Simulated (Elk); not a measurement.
# Polar Kerr effect of BeCo

Wanted: σ_xx, σ_xy and the Kerr angle of BeCo with spin–orbit coupling.

Program: Elk 11.2.3 (patched build). Level of theory: LDA (Perdew-Wang); all-electron APW+lo, Dirac cores, scalar-relativistic bands with second-variational spin-orbit coupling. Results are calculated unless marked as measured.

**1. The structure**

It takes space group Pm-3m (No. 221, cubic). Conventional cell: a = 2.606 Å, b = 2.606 Å, c = 2.606 Å, α = 90.00°, β = 90.00°, γ = 90.00°. Nearest to Be lie 8 Co at 2.26 Å. Nearest to Co lie 8 Be at 2.26 Å. Farther neighbours are not listed.

**2. Self-consistent run**

In a ferromagnet the Kerr effect comes from exchange splitting and spin–orbit coupling together. The parallel order is imposed here; no other order was tried.

In this input [111] lies along z, the axis of the moments and of the light.

The last three numbers of an atom's line are a seed field in its sphere. It points against the wanted moment and shrinks by the factor reducebf each loop.

Input file elk.in:

```
tasks
  0
  15
  33
  73

xctype
  3

rgkmax
  7.0

nempty
  14

swidth
  0.003

reducebf
  0.5

epsengy
  1e-05

maxscl
  100

lmaxi
  3

spinpol
  .true.

spinorb
  .true.

cmagz
  .true.

sppath
  './'

avec
  3.88393029481 -1.04069598596 2.84323430887
  -1.04069598596 3.88393029481 2.84323430887
  -2.84323430887 -2.84323430887 2.84323430887

atoms
  2
  'Be.in'
  1
  0.0000000000 0.0000000000 0.0000000000   0.000000 0.000000 0.000000
  'Co.in'
  1
  0.5000000000 0.5000000000 0.5000000000   0.000000 0.000000 -0.100000

ngridk
  10 10 10

plot3d
  0 0 0
  1 0 0
  0 1 0
  0 0 1
  14 14 14
```

Run with:

```
OMP_NUM_THREADS=2 elk
```

Numbers of over 12 decimals in the logs are rounded to 6 here.

Log:

```text
Warning(gndstate): core states of species 1 leak from the muffin-tin :   0.1286838575E-02
Warning(gndstate): core states of species 2 leak from the muffin-tin :   0.5198386739E-03
Warning(chksvso): spin-orbit splittings by the second variation are low [figures from our tests cut]: local-orbitals by j (lorbdm 7 and 8, zora) mend levels alone

--- INFO.OUT ---
┌─────────────────────────┐
│ Elk code version 11.2.3 │
└─────────────────────────┘

All units are atomic (Hartree, Bohr, etc.)

┌─────────────────────────────────────────────────┐
│ Ground-state run starting from atomic densities │
└─────────────────────────────────────────────────┘

Lattice vectors :
   3.883930295      -1.040695986       2.843234309
  -1.040695986       3.883930295       2.843234309
  -2.843234309      -2.843234309       2.843234309

Species : 1 (Be)
 parameters loaded from : Be.in
 name : beryllium
 nuclear charge    :   -4.000000000
 electronic charge :    4.000000000
 atomic mass :    16428.20280
 muffin-tin radius :    1.800000000
 number of radial points in muffin-tin :    297
 inner part over the whole radius :   0.9826427374E-02
 number on inner part of muffin-tin    :    202
 approximate nuclear radius :   0.4290726161E-04
 number of mesh points to nuclear radius :     78
 atomic positions (lattice), magnetic fields (Cartesian) :
  1 :   0.00000000  0.00000000  0.00000000    0.00000000  0.00000000  0.00000000

Species : 2 (Co)
 parameters loaded from : Co.in
 name : cobalt
 nuclear charge    :   -27.00000000
 electronic charge :    27.00000000
 atomic mass :    107428.6517
 muffin-tin radius :    2.400000000
 number of radial points in muffin-tin :    497
 inner part over the whole radius :   0.9997676968E-02
 number on inner part of muffin-tin    :    351
 approximate nuclear radius :   0.7243775530E-04
 number of mesh points to nuclear radius :    167
 atomic positions (lattice), magnetic fields (Cartesian) :
  1 :   0.50000000  0.50000000  0.50000000    0.00000000  0.00000000 -0.10000000

Total number of atoms per unit cell :    2
Total muffin-tin volume :    82.33486027
 ratio of muffin-tin to unit cell volume :   0.6893883144

Spin treatment :
 spin-polarised
 spin-orbit coupling
 global magnetic field (Cartesian) :    0.000000000       0.000000000       0.000000000
 collinear magnetisation in z-direction

Number of Bravais lattice symmetries :   48
Number of crystal symmetries         :    6
Crystal has inversion symmetry
Real symmetric eigensolver will be used

k-point grid :     10    10    10
k-point offset :    0.000000000       0.000000000       0.000000000
k-point set is reduced with full crystal symmetry group
Total number of k-points :      172

Muffin-tin radius times maximum |G+k| :    7.000000000
 using average radius
Maximum |G+k| for APW functions       :    3.333333333
Maximum (1/2)|G+k|²                   :    5.555555556
Maximum |G| for potential and density :    12.00000000
Constant for pseudocharge density :    7
 order of it for each species :   14  14
 order of it for pair densities of each species (exact exchange by exxq0 0: 14) :    5  13
Radial integration step length :    1

G-vector grid sizes :     20    20    20
Number of G-vectors :     3431

Maximum angular momentum used for
 APW functions            :    8
 outer part of muffin-tin :    6
 inner part of muffin-tin :    3

Number of empty states         :     28
Total number of valence states :     74
Total number of core states    :     14

Third-order local-orbitals added for an l without core states : T
Total number of local-orbitals :     29

Exchange-correlation functional :      3     0     0
 Perdew-Wang/Ceperley-Alder, Phys. Rev. B 45, 13244 (1992)
 gradient requirement :    0
 local density approximation (LDA)

Smearing type :    3
 Fermi-Dirac
Smearing width :   0.3000000000E-02
Effective electronic temperature (K) :    947.3250744

Mixing type :    3
 Broyden mixing, J. Phys. A: Math. Gen. 17, L317 (1984)

Kohn-Sham potential initialised from atomic data

┌──────────────────────────────┐
│ Self-consistent loop started │
└──────────────────────────────┘

┌─────────────────┐
│ Loop number : 1 │
└─────────────────┘

Energies :
 Fermi                       :     0.223401
 sum of occupied eigenvalues :     -810.44657807730
 electron kinetic            :      1422.3990315302
 core electron kinetic       :      1288.3416432525
 Coulomb                     :     -2768.4352691213
 Coulomb potential           :     -2156.3015034122
 nuclear-nuclear             :     -232.20084571886
 electron-nuclear            :     -2924.1559207773
 Hartree                     :      387.92149737481
 Madelung                    :     -1690.2845174152
 xc potential                :     -76.451344234387
 xc effective B-field        :    -0.54982954445200E-01
 external B-field            :      0.000000
 exchange                    :     -57.257814526924
 correlation                 :     -2.580385
 electron entropic           :    -0.19136914483569E-02
 total energy                :     -1405.8763504543
 (external B-field energy excluded from total)

Density of states at Fermi energy :    65.91221500
 (states/Hartree/unit cell)

Estimated indirect band gap :   0.9895772568E-03
 from k-point 122 to k-point 137
Estimated direct band gap   :   0.6813662304E-02
 at k-point 90

Charges :
 core                        :    14.00000000
 valence                     :    17.00000000
 interstitial                :    1.613575793
 muffin-tins (core leakage)
  species : 1 (Be)
   atom 1                    :    3.004516206     (  0.1342789990E-02)
  species : 2 (Co)
   atom 1                    :    26.38190800     (  0.5412457579E-03)
 total in muffin-tins        :    29.38642421
 total calculated charge     :    30.99782532
 total charge                :    31.00000000
 error                       :   0.2174675761E-02

Moments :
 interstitial                :  -0.6237897961E-01
 muffin-tins
  species : 1 (Be)
   atom 1                    :  -0.6350531252E-01
  species : 2 (Co)
   atom 1                    :    1.644988686
 total in muffin-tins        :    1.581483374
 total moment                :    1.519104394

[... earlier loops left out ...]

┌──────────────────┐
│ Loop number : 21 │
└──────────────────┘

Energies :
 Fermi                       :     0.275468
 sum of occupied eigenvalues :     -808.41149810580
 electron kinetic            :      1425.4226491024
 core electron kinetic       :      1288.6966496180
 Coulomb                     :     -2771.1230325443
 Coulomb potential           :     -2154.3261617099
 nuclear-nuclear             :     -232.20084571886
 electron-nuclear            :     -2931.5717923320
 Hartree                     :      392.64960550656
 Madelung                    :     -1693.9599516893
 xc potential                :     -79.505560351128
 xc effective B-field        :    -0.24251826021727E-02
 external B-field            :      0.000000
 exchange                    :     -57.488294876038
 correlation                 :     -2.592020
 electron entropic           :    -0.16342407056373E-02
 total energy                :     -1405.7823321542
 (external B-field energy excluded from total)

Density of states at Fermi energy :    54.53796562
 (states/Hartree/unit cell)

Estimated indirect band gap :   0.1468300860E-03
 from k-point 167 to k-point 168
Estimated direct band gap   :   0.1960606392E-02
 at k-point 2

Charges :
 core                        :    14.00000000
 valence                     :    17.00000000
 interstitial                :    1.514456493
 muffin-tins (core leakage)
  species : 1 (Be)
   atom 1                    :    2.921908308     (  0.1286838575E-02)
  species : 2 (Co)
   atom 1                    :    26.56363520     (  0.5198386739E-03)
 total in muffin-tins        :    29.48554351
 total calculated charge     :    30.99790056
 total charge                :    31.00000000
 error                       :   0.2099442401E-02

Moments :
 interstitial                :  -0.9283369928E-02
 muffin-tins
  species : 1 (Be)
   atom 1                    :  -0.1107046607E-01
  species : 2 (Co)
   atom 1                    :   0.3532708605
 total in muffin-tins        :   0.3422003944
 total moment                :   0.3329170245

┌──────────────────────────────┐
│ Self-consistent loop stopped │
└──────────────────────────────┘

Warning : core states of species 1 leak from the muffin-tin :   0.1286838575E-02

Warning : core states of species 2 leak from the muffin-tin :   0.5198386739E-03

Wrote STATE.OUT
```

Run time: 2.3 min. Hardware: 2 threads of Arm Neoverse V2, shared host; peak memory 0.09 GiB.

Read from the output:

```
density of states at the Fermi level : 2.004 states/eV/cell
moment between the spheres           : -0.009283 μB
magnetization                        : 0.3329 μB
final state                          : ferromagnetic
largest moment                       : 0.3533 μB
```

After 21 cycles the largest moment stands at 0.353 μB.

Orbital moment <L> in the sphere by atom:

```
atom  x (μB)  y (μB)  z (μB)    size
 Be1  0.0000  0.0000  0.0000  0.0000
 Co2  0.0000  0.0000  0.0279  0.0279
```

**3. States and momentum matrix elements on a finer mesh**

Optical spectra need more k points than the density, so the states are solved once on a finer mesh in the saved potential.

elk.in, as its differences from that of step 2:

```diff
@@ -1,6 +1,4 @@
 tasks
-  0
-  15
-  33
-  73
+  1
+  120
 
@@ -25,3 +23,3 @@
 maxscl
-  100
+  1
 
@@ -54,12 +52,5 @@
   1
-  0.5000000000 0.5000000000 0.5000000000   0.000000 0.000000 -0.100000
+  0.5000000000 0.5000000000 0.5000000000   0.000000 0.000000 -0.000100
 
 ngridk
-  10 10 10
-
-plot3d
-  0 0 0
-  1 0 0
-  0 1 0
-  0 0 1
-  14 14 14
+  15 15 15
```

Run with:

```
OMP_NUM_THREADS=2 elk
```

Log:

```text
Warning(gndstate): core states of species 1 leak from the muffin-tin :   0.1286838590E-02
Warning(gndstate): core states of species 2 leak from the muffin-tin :   0.5198386741E-03
Warning(chksvso): spin-orbit splittings by the second variation are low [figures from our tests cut]: local-orbitals by j (lorbdm 7 and 8, zora) mend levels alone

--- INFO.OUT ---
┌─────────────────────────┐
│ Elk code version 11.2.3 │
└─────────────────────────┘

All units are atomic (Hartree, Bohr, etc.)

┌──────────────────────────────────────────┐
│ Ground-state run resuming from STATE.OUT │
└──────────────────────────────────────────┘

Lattice vectors :
   3.883930295      -1.040695986       2.843234309
  -1.040695986       3.883930295       2.843234309
  -2.843234309      -2.843234309       2.843234309

Species : 1 (Be)
 muffin-tin radius :    1.800000000
 atomic positions (lattice), magnetic fields (Cartesian) :
  1 :   0.00000000  0.00000000  0.00000000    0.00000000  0.00000000  0.00000000

Species : 2 (Co)
 muffin-tin radius :    2.400000000
 atomic positions (lattice), magnetic fields (Cartesian) :
  1 :   0.50000000  0.50000000  0.50000000    0.00000000  0.00000000  0.00000000

Total number of atoms per unit cell :    2
Total muffin-tin volume :    82.33486027
 ratio of muffin-tin to unit cell volume :   0.6893883144

Spin treatment :
 spin-polarised
 spin-orbit coupling
 global magnetic field (Cartesian) :    0.000000000       0.000000000       0.000000000
 collinear magnetisation in z-direction

Number of Bravais lattice symmetries :   48
Number of crystal symmetries         :    6
Crystal has inversion symmetry
Real symmetric eigensolver will be used

k-point grid :     15    15    15
[...]
core electron kinetic       :      1288.6966898177
 Coulomb                     :     -2771.1186670523
 Coulomb potential           :     -2154.3288622127
 nuclear-nuclear             :     -232.20084571886
 electron-nuclear            :     -2931.5585264486
 Hartree                     :      392.64070511521
 Madelung                    :     -1693.9542359459
 xc potential                :     -79.497850844217
 xc effective B-field        :    -0.22836325701229E-02
 external B-field            :      0.000000
 exchange                    :     -57.487652084470
 correlation                 :     -2.592013
 electron entropic           :    -0.16137187743403E-02
 total energy                :     -1405.7824748643
 (external B-field energy excluded from total)

Density of states at Fermi energy :    53.51340975
 (states/Hartree/unit cell)

Estimated indirect band gap :   0.1004499031E-03
 from k-point 560 to k-point 336
Estimated direct band gap   :   0.1138957198E-02
 at k-point 557

Charges :
 core                        :    14.00000000
 valence                     :    17.00000000
 interstitial                :    1.514657630
 muffin-tins (core leakage)
  species : 1 (Be)
   atom 1                    :    2.921933492     (  0.1286838590E-02)
  species : 2 (Co)
   atom 1                    :    26.56340888     (  0.5198386741E-03)
 total in muffin-tins        :    29.48534237
 total calculated charge     :    30.99790990
 total charge                :    31.00000000
 error                       :   0.2090104715E-02

Moments :
 interstitial                :  -0.1116350685E-01
 muffin-tins
  species : 1 (Be)
   atom 1                    :  -0.1229293401E-01
  species : 2 (Co)
   atom 1                    :   0.3392313071
 total in muffin-tins        :   0.3269383730
 total moment                :   0.3157748662

┌──────────────────────────────┐
│ Self-consistent loop stopped │
└──────────────────────────────┘

Warning : core states of species 1 leak from the muffin-tin :   0.1286838590E-02

Warning : core states of species 2 leak from the muffin-tin :   0.5198386741E-03
```

Elapsed: 63 s, on 2 threads; peak memory 0.31 GiB; 2.1 min of CPU time.

Numbers from this step:

```yaml
magnetization: 0.3158 μB
largest_moment: 0.3392 μB
```

**4. Optics with a broadening of 0.11 eV**

The broadening stands for the lifetime of the excited states; it lowers and widens the peaks.

elk.in, as its differences from that of step 3:

```diff
@@ -1,4 +1,4 @@
 tasks
-  1
-  120
+  121
+  122
 
@@ -14,3 +14,3 @@
 swidth
-  0.003
+  0.004
 
@@ -23,3 +23,3 @@
 maxscl
-  1
+  100
 
@@ -36,2 +36,5 @@
   .true.
+
+intraband
+  .false.
 
@@ -56 +59,10 @@
   15 15 15
+
+wplot
+  240 100 0
+  0.00000 0.30000
+
+optcomp
+  1 1
+  1 2
+  3 3
```

Run with:

```
OMP_NUM_THREADS=2 elk
```

Log:

```text
┌─────────────────────────────────┐
│ Elk code version 11.2.3 started │
└─────────────────────────────────┘

┌────────────────────┐
│ Current task : 121 │
└────────────────────┘

Info(dielectric):
 dielectric tensor written to EPSILON_ij.OUT
 optical conductivity written to SIGMA_ij.OUT
 for components
  i = 1, j = 1
  i = 1, j = 2
  i = 3, j = 3

┌────────────────────┐
│ Current task : 122 │
└────────────────────┘

Warning(chksvso): spin-orbit splittings by the second variation are low [figures from our tests cut]: local-orbitals by j (lorbdm 7 and 8, zora) mend levels alone

Info(dielectric):
 dielectric tensor written to EPSILON_ij.OUT
 optical conductivity written to SIGMA_ij.OUT
 for components
  i = 1, j = 1
  i = 1, j = 2

Info(moke):
 complex Kerr angle in degrees written to KERR.OUT

┌──────────────────┐
│ Elk code stopped │
└──────────────────┘
```

Run time: 78 s. Hardware: 2 threads; peak memory 0.05 GiB.

Intraband term left out, so in a metal the low energies lack the Drude part. The polar Kerr angle by photon energy; values in degrees:

```
photon energy (eV)  rotation  ellipticity
               0.0         0            0
               0.5     0.287       -0.178
               1.0    0.0742       0.0724
               1.5    0.0183        0.113
               2.0    0.0660       0.0664
               2.5   -0.0537      0.00310
               3.0    0.0429        0.116
               3.5     0.102       0.0602
               4.0    -0.109        0.276
               4.5   -0.0537      0.00836
               5.0  -0.00830       0.0102
               5.5   -0.0434      -0.0231
               6.0   -0.0166        0.116
               6.5     0.140       -0.236
               7.0    -0.115       0.0642
               7.5    0.0895       -0.144
               8.0     0.222       -0.230
```

[end of part 1 of 2]

[Logs and program files are shortened in this print: banners, set-up blocks, solver, clock and traceback lines can be left out without a mark of their own.]

[Logs are printed without paths, hosts, clocks, repeated set-up lines and the standing remarks that a program may print on its own settings, such as how far it seeks lower states.]

[Hosts, paths, dates, database ids (printed as entryN), source tags and the programs' standing remarks are cut or masked in the printed files.]

[Where a cell is said to come from a database of computed structures, the database is the Materials Project.]
